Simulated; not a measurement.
# AlAs (honeycomb monolayer): band gap by G0W0 on PBE, part 2 of 2

How far does one-shot GW move the PBE gap of AlAs (honeycomb monolayer)?

PBE, then G0W0 on it, plane waves, PAW. Known limits of the many-body steps: not at the basis limit; coarse mesh for a sheet; no spin-orbit coupling.

So far. Step 2 (The PBE band structure): The gap is indirect, with the least direct gap 0.46 eV higher.

**3. G0W0 on the 6×6×1 mesh**

Now the one-shot GW correction: screening in the RPA, then the self-energy of the levels asked for. This step takes PAW set soft_1 files.

This step: G0W0 on PBE, plane waves, PAW; PAW set soft_1.

Contents of input.yaml:

```yaml
crystal:
  lattice:
    - [4.0571401681, 0.0, 0.0]
    - [-2.0285700841, 3.5135864523, 0.0]
    - [0.0, 0.0, 24.1]
  atoms:
    - { symbol: Al, position: [0.3333333333, 0.6666666667, 0.4909460612] }
    - { symbol: As, position: [0.6666666667, 0.3333333333, 0.5090539388] }
  periodic: [true, true, false]
kpoints:
  mp_grid: { grid: [6, 6, 1] }
hamiltonian:
  xc: pbe
  pseudopotentials: { kind: paw, paw: { folder: soft_1 } }
scf:
  occupations: { method: fixed }
  convergence: { dr2_threshold: 1.0e-10 }
gw:
  n_empty_bands: 666
  ecut_chi: 90.0
  qp_bands: [v2, c2]
  qp_kpoints: band_edges
  screening: { model: contour_deformation }
```

On the command line:

```console
> dft run input.yaml --threads 8 --pin off --max-ram 17510MiB --backend cpu --events-out ev --progress --plain --runs-dir out
```

Numbers of over 12 decimals in the logs are rounded to 6 here.

The log of the run:

```text
[...]
Crystal: 2 atoms, lattice volume = 343.548 Å³
Basis set: ecut = 420 eV, 6681 PW (Γ)
Bands: 13, of which v1, the nominal top of the filled ones, is band 9 counted from 1 (8 counted from 0)
Symmetry: 6 space group operations
[...]
k-points: 7 of 36 (time reversal used)
[...]
SCF iter   1: F=—  HF=-5394.075043 eV  |F-HF|=—  |Δ(HF+E_count)|=         —  Δρ=1.58e-2  dr2=1.75e0  ethr=3.10e-3  ⟨swp⟩=6.6  Hψ=549  notcnv=0  defer=11
[...]
SCF iter  10: F=-5393.609371 eV  HF=-5393.609371 eV  |F-HF|=2.91e-11  |Δ(HF+E_count)|=  2.67e-10  Δρ=8.63e-8  dr2=5.63e-11  ethr=1.00e-12  ⟨swp⟩=10.3  Hψ=698  notcnv=0
SCF 1 converged in 10 iterations: F = -5393.609371 eV  dr2 = 5.63e-11
[...]
NSCF: frozen V_eff on 7 k-points
G₀W₀ screening: q 1/7
[... further progress lines ...]
SCF converged after 10 iterations
Free energy (F): -5393.609371 eV
[...]
Internal energy: -5393.609371 eV  (E = F + TS)
E sigma→0 (E₀):  -5393.609371 eV
Fermi energy:    -5.191671 eV
[...]
--- Band table (eV; the first three rows and the last of 7) ---
  k-point 0: bands = [... 5 lower, -16.0541, -7.2230, -5.7752, -5.7752, -3.4933, -1.4596, -0.4719, -0.4719]
  k-point 1: bands = [... 5 lower, -15.8400, -7.6028, -6.7592, -6.1149, -2.5094, -1.3187 (-1.3187°), -0.2741, 0.1627]
  k-point 2: bands = [... 5 lower, -15.3115, -9.4543, -6.6372, -6.1374, -2.7413, -1.9717, 0.1003, 1.0630]
  k-point 6: bands = [... 5 lower, -14.7866, -10.1218, -8.3967, -5.1917, -3.0314, -0.1576, 1.0718, 1.7462]
  ° read free of the cell's end (the report's vacuum.weakly_bound_levels)
--- G₀W₀: contour deformation, 6 samples at zero and on the imaginary axis and 2 off it, 36 q-points, 666 empty bands' worth ---
  eigenvalues of the whole cell's RPA ε∞ on this k-mesh (on a slab, of 1 + 4πα/V) = 1.1235, 2.6255, 2.6255; static W/v taken at q = 0 is 0.597096
  gw.qp_kpoints: band_edges: 6 of 7 stored k-points solved, in 1 pass; an edge of the gap read off the rows below is read off those points alone
    valence top: of the k-points left out ik 4 came nearest to being solved in a further pass, in band 9 (counted from 1, as in the quasiparticle table): it holds the edge there only if its correction is more favourable than any solved in that band by at least 1.144 eV; those differ by 0.019 eV
    conduction bottom: of the k-points left out ik 4 came nearest to being solved in a further pass, in band 10 (counted from 1, as in the quasiparticle table): it holds the edge there only if its correction is more favourable than any solved in that band by at least 1.271 eV; those differ by 0.231 eV
    ik  band        ε_KS         Σx   Σc(E_QP)       V_xc       Z   E_QP_lin       E_QP  E_QP is
     0     8     -5.7752   -15.9676     1.2278   -13.8941  0.7232    -6.6475    -6.6208  root
     0     9     -5.7752   -15.9676     1.2278   -13.8941  0.7232    -6.6475    -6.6208  root
     0    10     -3.4933    -8.0057    -3.1962   -11.8350  0.7423    -2.8469    -2.8602  root
     0    11     -1.4596    -3.1538    -2.4034    -5.8846  0.7817    -1.1282    -1.1323  root
     1     8     -6.7592   -13.3955     1.8732   -10.6634  0.6699    -7.6735    -7.6181  root
     1     9     -6.1149   -15.7952     1.3381   -13.6021  0.7178    -6.9990    -6.9699  root
     1    10     -2.5094    -6.9148    -3.2687   -10.7184  0.7311    -1.9629    -1.9746  root
     1    11     -1.3187    -4.3035    -3.0129    -7.7193  0.7462    -0.9086    -0.9158  root
     2     8     -6.6372   -15.7099     1.5657   -13.2746  0.7081    -7.5410    -7.5068  root
     2     9     -6.1374   -13.0625     1.5156   -10.6819  0.6873    -7.0467    -7.0024  root
     2    10     -2.7413    -6.6630    -3.3854   -10.5847  0.7301    -2.1944    -2.2051  root
     2    11     -1.9717    -5.3736    -3.3978    -9.1901  0.7170    -1.5448    -1.5531  root
     3     8     -6.8510   -15.7077     1.6659   -13.1683  0.7043    -7.7616    -7.7246  root
     3     9     -5.5552   -13.4977     1.2322   -11.4114  0.7019    -6.4430    -6.4094  root
     3    10     -3.1660    -6.1436    -3.1351    -9.7354  0.7285    -2.7020    -2.7094  root
     3    11     -2.6777    -5.4563    -3.3233    -9.2454  0.7406    -2.2044    -2.2120  root
     5     8     -7.6388   -15.1272     1.9365   -12.3408  0.6804    -8.5299    -8.4888  root
     5     9     -5.5741   -13.3581     1.2230   -11.2784  0.7020    -6.4649    -6.4308  root
     5    10     -2.7679    -5.6636    -3.2151    -9.2871  0.7172    -2.3529    -2.3596  root
     5    11     -1.2592    -6.4617    -3.7577   -10.7383  0.7145    -0.7269    -0.7403  root
     6     8     -8.3967   -14.9149     2.3562   -11.7290  0.6491    -9.2645    -9.2264  root
     6     9     -5.1917   -13.8442     1.0988   -11.8986  0.7089    -6.0688    -6.0384  root
     6    10     -3.0314    -5.2331    -3.2337    -8.8691  0.7194    -2.6229    -2.6291  root
     6    11     -0.1576    -3.2157    -3.3433    -6.8727  0.7256     0.1478     0.1561  root
```

Run time: 4.6 min. Hardware: 8 threads of Arm Neoverse V1, shared host; peak memory 12 GiB; 35 min of CPU time.

Numbers from this step:

| Quantity | Value |
| --- | --- |
| bands summed | 675 |
| plane waves in the screening matrix | 679 |
| q-points in the mesh | 36 |
| G0W0 gap on the mesh | 3.178 eV |
| k of the valence top | 0.3333, 0.3333, 0 |
| k of the conduction bottom | 0, 0, 0 |
| starting gap on the mesh | 1.698 eV |
| Z at the valence top | 0.7089 |
| Z at the conduction bottom | 0.7423 |
| least direct G0W0 gap on the computed points | 3.409 eV |

The gap on the mesh goes from 1.70 eV to 3.18 eV, a correction of +1.48 eV. Between the two edge states, bare exchange in place of the xc potential would open the gap by 5.77 eV, and correlation takes back 4.29 eV.

Limits: finite bands, cutoff and mesh; coarse mesh for a sheet; no spin-orbit coupling. v1 is the top filled band, c1 the lowest empty one. Levels before and after the correction, in eV, zero at the valence-band top of each column:

```tsv
	conduction bottom	valence top
Kohn-Sham	1.70	0.00
G0W0	3.18	0.00
```

```tsv
	level	occupation	energy (eV)
Kohn-Sham	Γ v2-v1	2	-0.584
Kohn-Sham	Γ c1	0	1.698
Kohn-Sham	Γ c2	0	3.732
Kohn-Sham	(0.333 0.333 0) v2	2	-3.205
Kohn-Sham	(0.333 0.333 0) v1	2	0.000
Kohn-Sham	(0.333 0.333 0) c1	0	2.160
Kohn-Sham	(0.333 0.333 0) c2	0	5.034
G0W0	Γ v2-v1	2	-0.582
G0W0	Γ c1	0	3.178
G0W0	Γ c2	0	4.906
G0W0	(0.333 0.333 0) v2	2	-3.188
G0W0	(0.333 0.333 0) v1	2	0.000
G0W0	(0.333 0.333 0) c1	0	3.409
G0W0	(0.333 0.333 0) c2	0	6.195
```

How the two edges are built up, in eV (the quasiparticle level is the starting level plus Σx plus Σc less Vxc):

```tsv
run	edge	start	Σx	Σc	Vxc	Z	QP
G0W0	valence top	-5.19	-13.84	1.10	-11.90	0.71	-6.04
G0W0	conduction bottom	-3.49	-8.01	-3.20	-11.84	0.74	-2.86
```

**4. Spin-orbit coupling**

Spin-orbit coupling can split or shift the edges; a non-collinear run measures by how much.

This step: DFT, PBE with spin-orbit coupling, plane waves, PAW; PAW set soft_1.

Contents of input.yaml:

```yaml
crystal:
  lattice:
    - [4.0571401681, 0.0, 0.0]
    - [-2.0285700841, 3.5135864523, 0.0]
    - [0.0, 0.0, 24.1]
  atoms:
    - { symbol: Al, position: [0.3333333333, 0.6666666667, 0.4909460612] }
    - { symbol: As, position: [0.6666666667, 0.3333333333, 0.5090539388] }
  periodic: [true, true, false]
kpoints:
  mp_grid: { grid: [6, 6, 1] }
  band_path:
    path:
      - [0, 0, 0]
      - [0.5, 0, 0]
      - [0.3333333333333, 0.3333333333333, 0]
      - [0, 0, 0]
    npoints: 10
hamiltonian:
  xc: pbe
  pseudopotentials: { kind: paw_fr, paw: { folder: soft_1 } }
scf:
  occupations: { method: fixed }
  n_extra_bands: 8
magnetization:
  noncollinear: true
  spin_orbit: true
output:
  eigenvalues: true
```

The log of the run:

```text
[...]
non-collinear run that drives no moment, with spin-orbit: no starting moment large enough to seed its density (crystal.atoms[].spin), no starting occupations that ask for one, no magnetisation constraint and no magnetic field, so the semilocal B_xc is pinned to zero
Crystal: 2 atoms, lattice volume = 343.548 Å³
Basis set: ecut = 420 eV, 6681 PW (Γ)
Bands: 26, of which v1, the nominal top of the filled ones, is band 18 counted from 1 (17 counted from 0)
Symmetry: 6 space group operations + 6 with time reversal
[...]
k-points: 7 of 36 (time reversal used)
Projection manifold: j_resolved (fully-relativistic pseudo-atomic orbitals)
[...]
SCF iter   1: F=—  HF=-5394.205332 eV  |F-HF|=—  |Δ(HF+E_count)|=         —  Δρ=1.58e-2  dr2=1.75e0  dr2_m=0.00e0 (ungated)  ethr=3.10e-3  |M|=0.00e0 ∫|m|=0.00e0 μB  |m|>n=0.0e0 m-floor=0.0e0 τ_xc=0.0e0  β_m=0.30  ⟨swp⟩=8.3  Hψ=912  notcnv=0  defer=26
[...]
SCF iter   9: F=-5393.737871 eV  HF=-5393.737871 eV  |F-HF|=1.10e-8  |Δ(HF+E_count)|=   4.22e-9  Δρ=8.41e-7  dr2=1.35e-8  dr2_m=0.00e0 (ungated)  ethr=5.56e-10  |M|=0.00e0 ∫|m|=0.00e0 μB  |m|>n=0.0e0 m-floor=0.0e0 τ_xc=0.0e0  ⟨swp⟩=2.0  Hψ=336  notcnv=0
SCF 1 converged in 9 iterations: F = -5393.737871 eV  dr2 = 1.35e-8
[...]
SCF converged after 9 iterations
Magnetization: |M| = 0.0000 μB,  M = (+0.0000, +0.0000, +0.0000) μB
Absolute magnetization: 0.0000 μB (∫|m|)
  site 0: m = (+0.0000, +0.0000, +0.0000) μB, |m| = 0.0000 μB  (R = 0.98 Å)
  site 1: m = (+0.0000, +0.0000, +0.0000) μB, |m| = 0.0000 μB  (R = 0.98 Å)
Free energy (F): -5393.737871 eV
[...]
Internal energy: -5393.737871 eV  (E = F + TS)
E sigma→0 (E₀):  -5393.737871 eV
Fermi energy:    -5.190367 eV
[...]
--- Band table (eV; the first three rows and the last of 7) ---
  k-point 0: bands = [... 14 lower, -5.8656, -5.8656, -5.6846, -5.6846, -3.4915, -3.4915, -1.4591 (-1.4594°), -1.4591 (-1.4594°), ... 4 higher]
  k-point 1: bands = [... 14 lower, -6.8143, -6.7151, -6.1134, -6.1045, -2.5379, -2.4803, -1.3186 (-1.3186°), -1.3181 (-1.3181°), ... 4 higher]
  k-point 2: bands = [... 14 lower, -6.6484, -6.6437, -6.1431, -6.1170, -2.7559, -2.7264, -1.9789, -1.9638, ... 4 higher]
  k-point 6: bands = [... 14 lower, -8.4514, -8.3462, -5.1939, -5.1904, -3.0391, -3.0234, -0.1671, -0.1478, ... 4 higher]
  ° read free of the cell's end (the report's vacuum.weakly_bound_levels)
```

Elapsed: 8.8 s, on 8 threads; peak memory 1.3 GiB; 65 s of CPU time.

This step gave:

```
filled bands                    : 18
gap                             : 1.699 eV
valence top at                  : K
conduction bottom at            : Γ
least direct gap                : 2.151 eV
cell height                     : 24.1 Å
thickness between outer atoms   : 0.4364 Å
ionisation potential (top face) : 5.579 eV
electron affinity (top face)    : 3.881 eV
```

The gap is that of PBE.

With spin-orbit coupling the PBE gap goes from 1.698 eV to 1.699 eV, a change of +0.0004 eV, read at the same corners and edge points and on the mesh. Added to the G0W0 gap, 3.178 eV, it gives 3.179 eV.

**5. Outcome**

| Item | Value |
| --- | --- |
| PBE gap | 1.70 eV, indirect |
| G0W0 gap on the mesh | 3.18 eV, from k = (0.333, 0.333, 0.000) to k = Γ |
| with the spin-orbit change | 3.18 eV |
| GW settings | 6×6×1 mesh, 666 empty bands, screening to 90 eV, PAW set soft_1 files |
| known limits | not at the basis limit; coarse mesh for a sheet |

What this shows: The correction moves the gap on the mesh from 1.70 eV to 3.18 eV (+1.48 eV): the valence edge shifts by −0.85 eV and the conduction edge by +0.63 eV on the run's own scale; in a sheet such absolute shifts are far from their band limit. Z is 0.71 and 0.74 at the edges, as usual for well-defined quasiparticles. The GW step took 4.6 min, about 164 times the 1.7 s of the PBE step. The run is at finite bands, cutoff and mesh; with a second rung (675 bands and 90 eV gave 3.18 eV, 1232 bands and 135 eV 3.18 eV), a line in one over the bands estimates the limit at 3.18 eV on this mesh. The mesh in the plane is coarse for a sheet; gap and any exciton binding can still move on denser ones.

[Paths, hosts, dates, memory and timing lines, banners, echoed tables and standing remarks are left out of the program output.]

[Logs are printed without paths, hosts, clocks, repeated set-up lines and the standing remarks that a program may print on its own settings, such as how far it seeks lower states.]

[Runs of the session that timed out or met a known fault of the program may be left out.]

[Cells called generated may have been cut or substituted from an entry of the Crystallography Open Database or the Materials Project.]

[Hosts, paths, dates, database ids (printed as entryN), source tags and the programs' standing remarks are cut or masked in the printed files.]
